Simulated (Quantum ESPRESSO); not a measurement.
# Simulated XPS, UPS and emission spectra of NbP, part 4 of 17

What would valence photoemission of NbP look like, and what sets its shape?

Quantum ESPRESSO 7.5; DFT, PBE, plane waves, ultrasoft GBRV pseudopotentials, scalar-relativistic (the session's first sound run).

So far. Step 2 (The base run: self-consistent run): The run ends at a pressure of -1.37 GPa, with forces up to 0.012 eV/Å.

## 4. Projected DOS and spectra (continued)

Table of broadened DOS, unweighted empty DOS by E, zero at the Fermi level; read off at these points:

E (eV), broadened DOS, unweighted empty DOS (states/eV/cell) and a bar:
```
    -0.93       0.00 
    -0.63       0.00 
    -0.43       0.01 
    -0.13       0.20 #
    -0.03       0.37 ###
     0.07       0.60 ####
     0.37       1.38 ##########
     0.57       1.64 ############
     0.87       1.86 #############
     1.07       2.10 ###############
     1.37       2.44 #################
     1.67       2.41 #################
     1.87       2.44 #################
     2.17       2.64 ###################
     2.37       3.00 ######################
     2.67       3.85 ############################
     2.87       4.18 ##############################
     2.97       4.19 ##############################
     3.17       3.89 ############################
     3.37       3.46 #########################
     3.67       3.51 #########################
     3.87       3.83 ###########################
     3.97       3.87 ############################
     4.17       3.59 ##########################
     4.47       2.91 #####################
     4.67       2.57 ##################
     4.97       1.86 #############
     5.17       1.67 ############
     5.47       1.77 #############
     5.67       1.81 #############
     5.97       1.65 ############
     6.17       1.58 ###########
     6.47       1.74 ############
```

Recipe: projected DOS times atomic cross section and asymmetry factor (linear light, 54.7° from the polarisation), occupied states only, Fermi edge at 300 K, a Lorentzian width of 0.2 eV growing by 0.05 eV per eV of binding energy, and a resolution of 0.2 eV. Curves are cut 10 eV under the photon energy, above any shell that the free atom's threshold puts out of reach, or at the lower edge of the window: 11.2 eV at 21.2 eV, 14.4 eV at 150 eV, 14.4 eV at 900 eV, 14.4 eV at 1486.7 eV and 14.4 eV at 5414.7 eV. Matrix elements of the solid and inelastic losses aren't modelled, nor non-dipole terms, which matter above 3 keV.

Share of each shell in the spectrum's area (%), by photon energy:

| shell | 21.2 eV | 150 eV | 900 eV | 1486.7 eV | 5414.7 eV |
| --- | --- | --- | --- | --- | --- |
| Nb 5s | 0.0 | 0.7 | 1.1 | 1.8 | 7.1 |
| Nb 5p | 0.3 | 0.5 | 1.1 | 1.6 | 3.8 |
| Nb 4d | 93.9 | 45.1 | 69.0 | 65.4 | 41.5 |
| P 3s | 0.3 | 14.2 | 14.8 | 19.4 | 40.1 |
| P 3p | 5.5 | 39.5 | 13.9 | 11.8 | 7.5 |

Cross sections used, in Mb an electron:

| shell | 21.2 eV | 150 eV | 900 eV | 1486.7 eV | 5414.7 eV |
| --- | --- | --- | --- | --- | --- |
| Nb 5s | 0.024 | 0.0080 | 4.8e-4 | 2.0e-4 | 1.6e-5 |
| Nb 5p | 0.084 | 0.0020 | 1.9e-4 | 7.2e-5 | 3.3e-6 |
| Nb 4d | 5.1 | 0.044 | 0.0026 | 6.5e-4 | 8.3e-6 |
| P 3s | 0.075 | 0.054 | 0.0022 | 7.5e-4 | 3.1e-5 |
| P 3p | 0.40 | 0.052 | 7.2e-4 | 1.6e-4 | 2.0e-6 |

The DOS is smeared over a finite mesh, so a small value at the Fermi level depends on both. At the Fermi level the DOS is 0.47 states/eV a cell, and on the broadened curves Nb 4d holds 83 % of the total there.

## 5. The base run: bands

The bands are solved at chosen points on the fixed potential.

File bands.in:

```
&control
  calculation = 'bands'
  prefix = 'pes'
  outdir = './tmp'
  pseudo_dir = './pp'
  verbosity = 'high'
/
&system
  ibrav = 0
  nat = 4
  ntyp = 2
  ecutwfc = 40.0
  ecutrho = 200.0
  occupations = 'smearing'
  nbnd = 30
  smearing = 'fd'
  degauss = 0.00147
/
&electrons
  conv_thr = 2.4e-08
  mixing_beta = 0.5
  electron_maxstep = 120
  diago_full_acc = .true.
/
ATOMIC_SPECIES
Nb 92.9064 nb_pbe_v1.uspp.F.UPF
P 30.9738 p_pbe_v1.5.uspp.F.UPF
CELL_PARAMETERS angstrom
 -1.674923254 1.674923254 5.740108176
 1.674923254 -1.674923254 5.740108176
 1.674923254 1.674923254 -5.740108176
ATOMIC_POSITIONS crystal
Nb 0.249880800 0.749880800 0.500000000
Nb 0.499880800 0.499880800 0.000000000
P 0.832747770 0.332747770 0.500000000
P 0.082747770 0.082747770 0.000000000
K_POINTS crystal
94
 0.00000000 0.00000000 0.00000000 1
 0.00000000 0.00000000 0.05000000 1
 0.00000000 0.00000000 0.10000000 1
 0.00000000 0.00000000 0.15000000 1
 0.00000000 0.00000000 0.20000000 1
 0.00000000 0.00000000 0.25000000 1
 ! [... 86 more points ...]
 0.50000000 0.50000000 -0.45425720 1
 0.50000000 0.50000000 -0.50000000 1
```

Launch:

```bash
> OMP_NUM_THREADS=1 mpirun -n 4 pw.x -nk 4 -in bands.in > bands.out
```

What it wrote:

```text
[banner, memory and clock lines left out]
Program PWSCF v.7.5 starts

          URL

     Atomic positions and unit cell read from directory:
     ./tmp/pes.save/

     Message from routine setup:
     using ibrav=0 with symmetry is DISCOURAGED, use correct ibrav instead

     G-vector sticks info

     bravais-lattice index     =            0
     lattice parameter (alat)  =      11.7345  a.u.
     unit-cell volume          =     434.6768 (a.u.)^3
     number of atoms/cell      =            4
     number of atomic types    =            2
     number of electrons       =        36.00
     number of Kohn-Sham states=           30
     kinetic-energy cutoff     =      40.0000  Ry
     charge density cutoff     =     200.0000  Ry
     Exchange-correlation=  SLA  PW   PBX  PBC
                           (   1   4   3   4   0   0   0)

     celldm(1)=  11.734511  celldm(2)=   0.000000  celldm(3)=   0.000000
     celldm(4)=   0.000000  celldm(5)=   0.000000  celldm(6)=   0.000000

     crystal axes: (cart. coord. in units of alat)
               a(1) = (  -0.269730   0.269730   0.924387 )
               a(2) = (   0.269730  -0.269730   0.924387 )
               a(3) = (   0.269730   0.269730  -0.924387 )

     reciprocal axes: (cart. coord. in units 2 pi/alat)
               b(1) = ( -0.000000  1.853708  0.540899 )
               b(2) = (  1.853708 -0.000000  0.540899 )
               b(3) = (  1.853708  1.853708  0.000000 )

     PseudoPot. # 1 for Nb read from file:
     ./pp/nb_pbe_v1.uspp.F.UPF
     Pseudo is Ultrasoft + core correction, Zval = 13.0
     Generated by new atomic code, or converted to UPF format
     Using radial grid of  887 points,  6 beta functions with:
                l(1) =   0
                l(2) =   0
                l(3) =   1
                l(4) =   1
                l(5) =   2
                l(6) =   2
     Q(r) pseudized with  6 coefficients,  rinner =    1.000   1.000   1.000
                                                       1.000   1.000

     PseudoPot. # 2 for P  read from file:
     ./pp/p_pbe_v1.5.uspp.F.UPF
     Pseudo is Ultrasoft + core correction, Zval =  5.0
     Generated by new atomic code, or converted to UPF format
     Using radial grid of  903 points,  6 beta functions with:
                l(1) =   0
                l(2) =   0
                l(3) =   1
                l(4) =   1
                l(5) =   2
                l(6) =   2
     Q(r) pseudized with  8 coefficients,  rinner =    1.300   1.300   1.300
                                                       1.300   1.300

     atomic species   valence    mass     pseudopotential
     Nb               13.00    92.90640     Nb( 1.00)
     P                 5.00    30.97380     P ( 1.00)

      8 Sym. Ops. (no inversion) found ( 4 have fractional translation)

                                    s                        frac. trans.

      isym =  1     identity

 cryst.   s( 1) = (     1          0          0      )
                  (     0          1          0      )
                  (     0          0          1      )

 cart.    s( 1) = (  1.0000000 -0.0000000  0.0000000 )
                  ( -0.0000000  1.0000000 -0.0000000 )
                  ( -0.0000000  0.0000000  1.0000000 )

      isym =  2     180 deg rotation - cart. axis [0,0,1]

 cryst.   s( 2) = (     0          1          0      )
                  (     1          0          0      )
                  (    -1         -1         -1      )

 cart.    s( 2) = ( -1.0000000  0.0000000  0.0000000 )
                  (  0.0000000 -1.0000000 -0.0000000 )
                  ( -0.0000000 -0.0000000  1.0000000 )

      isym =  3      90 deg rotation - cart. axis [0,0,-1]

 cryst.   s( 3) = (     1          1          1      )    f =(  0.2500000 )
                  (     0          0         -1      )       ( -0.2500000 )
                  (    -1          0          0      )       (  0.5000000 )

 cart.    s( 3) = (  0.0000000  1.0000000  0.0000000 )    f =( -0.0000000 )
                  ( -1.0000000 -0.0000000 -0.0000000 )       (  0.2697297 )
                  ( -0.0000000  0.0000000  1.0000000 )       ( -0.4621936 )

      isym =  4      90 deg rotation - cart. axis [0,0,1]

 cryst.   s( 4) = (     0          0         -1      )    f =(  0.2500000 )
                  (     1          1          1      )       ( -0.2500000 )
                  (     0         -1          0      )       (  0.5000000 )

 cart.    s( 4) = ( -0.0000000 -1.0000000  0.0000000 )    f =( -0.0000000 )
                  (  1.0000000 -0.0000000 -0.0000000 )       (  0.2697297 )
                  (  0.0000000 -0.0000000  1.0000000 )       ( -0.4621936 )

      isym =  5     inv. 180 deg rotation - cart. axis [0,1,0]

 cryst.   s( 5) = (     0          0         -1      )
                  (     1          1          1      )
                  (    -1          0          0      )

 cart.    s( 5) = (  1.0000000  0.0000000  0.0000000 )
                  ( -0.0000000 -1.0000000 -0.0000000 )
                  (  0.0000000 -0.0000000  1.0000000 )

      isym =  6     inv. 180 deg rotation - cart. axis [1,0,0]

 cryst.   s( 6) = (     1          1          1      )
                  (     0          0         -1      )
                  (     0         -1          0      )

 cart.    s( 6) = ( -1.0000000 -0.0000000  0.0000000 )
                  ( -0.0000000  1.0000000 -0.0000000 )
                  ( -0.0000000  0.0000000  1.0000000 )

      isym =  7     inv. 180 deg rotation - cart. axis [1,1,0]

 cryst.   s( 7) = (     1          0          0      )    f =(  0.2500000 )
                  (     0          1          0      )       ( -0.2500000 )
                  (    -1         -1         -1      )       (  0.5000000 )

 cart.    s( 7) = (  0.0000000 -1.0000000  0.0000000 )    f =( -0.0000000 )
                  ( -1.0000000  0.0000000 -0.0000000 )       (  0.2697297 )
                  ( -0.0000000 -0.0000000  1.0000000 )       ( -0.4621936 )

      isym =  8     inv. 180 deg rotation - cart. axis [1,-1,0]

 cryst.   s( 8) = (     0          1          0      )    f =(  0.2500000 )
                  (     1          0          0      )       ( -0.2500000 )
                  (     0          0          1      )       (  0.5000000 )

 cart.    s( 8) = ( -0.0000000  1.0000000  0.0000000 )    f =( -0.0000000 )
                  (  1.0000000 -0.0000000 -0.0000000 )       (  0.2697297 )
                  (  0.0000000 -0.0000000  1.0000000 )       ( -0.4621936 )

   Cartesian axes

     site n.     atom                  positions (alat units)
         1        Nb     tau(   1) = (   0.2697297   0.0000000   0.4619732  )
         2        Nb     tau(   2) = (  -0.0000000   0.0000000   0.9241669  )
[...]
18.9912  18.9912  20.8399  21.1461  23.4632  25.0560

          k = 0.0927 0.0927 0.0000 (  1857 PWs)   bands (ev):

   -40.0230 -39.9867 -16.2854 -16.1002 -16.0985 -15.9584 -15.9562 -15.9081
     2.2862   4.6345   8.8110  11.8015  12.6394  12.7203  12.7653  13.1143
    13.5646  13.6536  15.6494  16.3605  17.5558  17.8545  18.2045  18.4617
    18.9405  19.1809  21.0406  21.5153  23.3806  24.8893

          k = 0.1854 0.1854 0.0000 (  1857 PWs)   bands (ev):

   -40.0199 -39.9850 -16.2755 -16.1201 -16.1132 -15.9780 -15.9710 -15.9066
     2.4838   4.6948   8.9263  11.5187  12.4398  12.5208  12.5613  13.0613
    13.7058  13.8388  15.3966  15.9405  17.5590  17.6339  18.4866  18.6787
    18.8993  19.5927  21.5900  22.3956  23.1336  24.5017

          k = 0.2781 0.2781 0.0000 (  1853 PWs)   bands (ev):

   -40.0149 -39.9823 -16.2615 -16.1501 -16.1343 -16.0057 -15.9934 -15.9073
     2.7926   4.7727   9.1404  11.1073  11.8803  12.2224  12.3294  13.1769
    13.9643  14.0503  15.2713  15.4472  17.2705  17.8151  18.7919  18.9248
    18.9251  20.0485  22.3648  22.8771  23.4713  24.0786

          k = 0.3707 0.3707 0.0000 (  1857 PWs)   bands (ev):

   -40.0087 -39.9792 -16.2491 -16.1864 -16.1549 -16.0381 -16.0204 -15.9111
     3.1807   4.8451   9.4440  10.6064  11.2903  11.9635  12.0579  13.1913
    14.1306  14.2589  15.0822  15.5309  17.0052  18.0244  18.9528  19.0980
    19.1946  20.4373  22.6833  23.2843  23.5762  24.5657

          k = 0.4634 0.4634 0.0000 (  1851 PWs)   bands (ev):

   -40.0015 -39.9758 -16.2503 -16.2248 -16.1625 -16.0718 -16.0475 -15.9183
[...]
19.4609  20.7190  22.5049  22.9284  24.1303  24.4474

          k = 0.5561 0.5561 0.0000 (  1851 PWs)   bands (ev):

[...]
19.7612  20.9127  21.9477  22.1743  23.8203  24.8678

          k = 0.6488 0.6488 0.0000 (  1837 PWs)   bands (ev):

[...]
20.1528  20.9757  21.0678  21.8523  23.1002  24.5611

          k = 0.7415 0.7415 0.0000 (  1849 PWs)   bands (ev):

[...]
20.2091  20.7667  21.2257  21.6734  22.5197  24.1054

          k = 0.8342 0.8342 0.0000 (  1853 PWs)   bands (ev):

[...]
20.1814  21.1654  21.3277  21.6815  22.3330  23.2697

          k = 0.9269 0.9269 0.0000 (  1842 PWs)   bands (ev):

[...]
20.6761  20.6761  21.6446  21.6446  22.7569  22.7569

          k = 0.9269 0.9269 0.0270 (  1838 PWs)   bands (ev):

[...]
20.6765  20.6765  21.6456  21.6456  22.7395  22.7395

          k = 0.9269 0.9269 0.0541 (  1840 PWs)   bands (ev):

[...]
20.6778  20.6778  21.6485  21.6485  22.6951  22.6951

          k = 0.9269 0.9269 0.0811 (  1844 PWs)   bands (ev):

[...]
20.6799  20.6799  21.6534  21.6534  22.6373  22.6373

          k = 0.9269 0.9269 0.1082 (  1834 PWs)   bands (ev):

[...]
20.6825  20.6825  21.6598  21.6598  22.5761  22.5761

          k = 0.9269 0.9269 0.1352 (  1844 PWs)   bands (ev):

[...]
20.6853  20.6853  21.6673  21.6673  22.5170  22.5170

[...]
k = 0.9269-0.0000 0.2704 (  1862 PWs)   bands (ev):

[...]
k = 0.8342-0.0000 0.2434 (  1863 PWs)   bands (ev):

[...]
k = 0.7415-0.0000 0.2164 (  1868 PWs)   bands (ev):

[...]
k = 0.6488-0.0000 0.1893 (  1857 PWs)   bands (ev):

[...]
k = 0.5561-0.0000 0.1623 (  1864 PWs)   bands (ev):

[...]
k = 0.4634-0.0000 0.1352 (  1863 PWs)   bands (ev):

[...]
k = 0.3707-0.0000 0.1082 (  1857 PWs)   bands (ev):

[...]
k = 0.2781-0.0000 0.0811 (  1849 PWs)   bands (ev):

[...]
k = 0.1854-0.0000 0.0541 (  1859 PWs)   bands (ev):

[...]
k = 0.0927-0.0000 0.0270 (  1853 PWs)   bands (ev):

[...]
k =-0.0000-0.0000 0.1623 (  1846 PWs)   bands (ev):

[...]
k =-0.0000-0.0000 0.3245 (  1866 PWs)   bands (ev):

[...]
k =-0.0000-0.0000 0.3786 (  1854 PWs)   bands (ev):

[...]
k = 0.0848-0.0000 0.5409 (  1848 PWs)   bands (ev):

[...]
k = 0.1696-0.0000 0.5409 (  1866 PWs)   bands (ev):

[...]
k = 0.2544-0.0000 0.5409 (  1868 PWs)   bands (ev):

[...]
k = 0.4240-0.0000 0.5409 (  1880 PWs)   bands (ev):

[...]
k = 0.5088-0.0000 0.5409 (  1870 PWs)   bands (ev):

[...]
k = 0.5936-0.0000 0.5409 (  1866 PWs)   bands (ev):

[...]
k = 0.7631-0.0000 0.5409 (  1864 PWs)   bands (ev):

[...]
k = 0.8479-0.0000 0.5409 (  1858 PWs)   bands (ev):

[...]
k = 0.8046-0.0000 0.0000 (  1872 PWs)   bands (ev):

[...]
k = 0.6035-0.0000 0.0000 (  1855 PWs)   bands (ev):

[...]
k = 0.4023-0.0000 0.0000 (  1857 PWs)   bands (ev):

[...]
k = 0.3017-0.0000 0.0000 (  1849 PWs)   bands (ev):

[...]
k = 0.2012-0.0000 0.0000 (  1861 PWs)   bands (ev):

[...]
k = 0.1006-0.0000 0.0000 (  1855 PWs)   bands (ev):

[...]
k = 0.9347 0.9190-0.0000 (  1840 PWs)   bands (ev):

[...]
k = 0.9426 0.9111-0.0000 (  1840 PWs)   bands (ev):

[...]
k = 0.9505 0.9032-0.0000 (  1840 PWs)   bands (ev):

[...]
k = 0.9584 0.8953-0.0000 (  1840 PWs)   bands (ev):

[...]
k = 0.9663 0.8874-0.0000 (  1848 PWs)   bands (ev):

[...]
k = 0.9742 0.8795-0.0000 (  1844 PWs)   bands (ev):

[...]
k = 0.9821 0.8716-0.0000 (  1848 PWs)   bands (ev):

[...]
k = 0.9900 0.8637-0.0000 (  1848 PWs)   bands (ev):

[...]
k = 1.0058 0.8479-0.0000 (  1850 PWs)   bands (ev):

[...]
k = 0.5936 0.5936 0.5409 (  1840 PWs)   bands (ev):

[...]
20.2179  20.2179  21.8957  21.8957  23.9212  23.9212

          k = 0.5088 0.5088 0.5409 (  1862 PWs)   bands (ev):

[...]
19.9973  19.9973  22.0293  22.0293  24.1900  24.1900

          k = 0.4240 0.4240 0.5409 (  1860 PWs)   bands (ev):

[...]
19.8970  19.8970  22.2045  22.2045  24.1281  24.1281

          k = 0.3392 0.3392 0.5409 (  1862 PWs)   bands (ev):

[...]
19.8037  19.8037  22.4220  22.4220  23.8469  23.8469

          k = 0.2544 0.2544 0.5409 (  1872 PWs)   bands (ev):

[...]
19.6896  19.6896  22.4735  22.4735  23.6358  23.6358

          k = 0.1696 0.1696 0.5409 (  1856 PWs)   bands (ev):

[...]
3.3650   3.3650  10.8697  10.8697  11.7601  11.7601  12.5863  12.5863
    14.0621  14.0621  16.3682  16.3682  16.9983  16.9983  18.5315  18.5315
    19.6021  19.6021  22.2080  22.2080  23.5915  23.5915

          k = 0.0848 0.0848 0.5409 (  1852 PWs)   bands (ev):

   -40.0050 -40.0050 -16.1160 -16.1160 -16.0916 -16.0916 -15.9468 -15.9468
     3.2380   3.2380  10.8972  10.8972  12.0138  12.0138  12.4689  12.4689
    14.2931  14.2931  16.1858  16.1858  17.1557  17.1557  18.4990  18.4990
    19.5827  19.5827  21.8667  21.8667  23.4824  23.4824

          k = 0.0000 0.0000 0.5409 (  1850 PWs)   bands (ev):

   -40.0057 -40.0057 -16.1022 -16.1022 -16.1012 -16.1012 -15.9427 -15.9427
     3.1941   3.1941  10.9082  10.9082  12.2346  12.2346  12.2781  12.2781
    14.4005  14.4005  16.1181  16.1181  17.2234  17.2234  18.4841  18.4841
    19.5956  19.5956  21.7112  21.7112  23.4040  23.4040

     XML data file, pseudopotentials, collected wavefunctions

[... further rows ...]
```

Run time: 72 s. Hardware: 4 MPI ranks of Arm Neoverse V2, shared host.

Electronic bands along the path, in eV, zero at the Fermi level; # counts the bands kept:

| point | #7 | #8 | #9 | #10 | #11 | #12 | #13 | #14 |
| --- | --- | --- | --- | --- | --- | --- | --- | --- |
| Γ | -2.12 | -1.71 | -1.35 | -1.35 | 0.83 | 1.59 | 2.64 | 3.13 |
| halfway | -3.12 | -1.96 | -0.69 | -0.59 | 0.15 | 1.16 | 1.91 | 3.29 |
| X | -2.85 | -2.85 | -0.43 | -0.43 | 2.95 | 2.95 | 3.05 | 3.05 |
| halfway | -2.87 | -2.87 | -0.42 | -0.42 | 2.96 | 2.96 | 3.04 | 3.04 |
| P | -2.89 | -2.89 | -0.41 | -0.41 | 2.96 | 2.96 | 3.03 | 3.03 |
| halfway | -2.77 | -2.56 | -0.88 | -0.76 | 1.19 | 2.46 | 2.80 | 3.12 |
| N | -2.31 | -1.87 | -1.50 | -0.13 | 0.08 | 1.30 | 2.43 | 2.63 |
| halfway | -1.81 | -1.80 | -1.62 | -0.57 | 0.29 | 1.10 | 1.63 | 2.50 |
| Γ | -2.12 | -1.71 | -1.35 | -1.35 | 0.83 | 1.59 | 2.64 | 3.13 |
| halfway | -2.41 | -2.08 | -0.91 | -0.91 | 0.93 | 1.47 | 2.68 | 2.68 |
| M | -2.65 | -2.65 | -0.53 | -0.53 | 1.19 | 1.19 | 2.29 | 2.29 |
| halfway | -2.61 | -1.91 | -1.57 | 0.04 | 0.31 | 1.22 | 2.10 | 2.68 |
| S | -2.29 | -2.18 | -1.46 | -0.14 | 0.12 | 1.62 | 2.38 | 2.67 |
| jump to S0 | -2.29 | -2.18 | -1.46 | -0.14 | 0.12 | 1.62 | 2.38 | 2.67 |
| halfway | -1.82 | -1.61 | -1.53 | -0.70 | 0.32 | 0.97 | 1.64 | 2.50 |
| Γ | -2.12 | -1.71 | -1.35 | -1.35 | 0.83 | 1.59 | 2.64 | 3.13 |
| jump to X | -2.85 | -2.85 | -0.43 | -0.43 | 2.95 | 2.95 | 3.05 | 3.05 |
| halfway | -2.84 | -2.84 | -0.44 | -0.44 | 2.88 | 2.88 | 3.09 | 3.09 |
| R | -2.82 | -2.82 | -0.47 | -0.47 | 2.74 | 2.74 | 3.12 | 3.12 |
| jump to G | -2.82 | -2.82 | -0.47 | -0.47 | 2.74 | 2.74 | 3.12 | 3.12 |
| halfway | -2.68 | -2.68 | -0.99 | -0.99 | 1.67 | 1.67 | 2.33 | 2.33 |
| M | -2.65 | -2.65 | -0.53 | -0.53 | 1.19 | 1.19 | 2.29 | 2.29 |

Of the bands kept, 2 cross the Fermi level on this path.

[end of part 4 of 17]

[Logs are printed without paths, hosts, clocks, repeated set-up lines and the standing remarks that a program may print on its own settings, such as how far it seeks lower states.]

[Hosts, paths, dates, database ids (printed as entryN), source tags and the programs' standing remarks are cut or masked in the printed files.]

[Maps of the electrostatic potential energy from the unnamed code leave out the sawtooth potential of an applied field or a dipole correction, so their vacuum need not be flat; work functions include it.]

[Peak lists hold at most the 14 tallest peaks of each spectrum; further lines can be left out.]
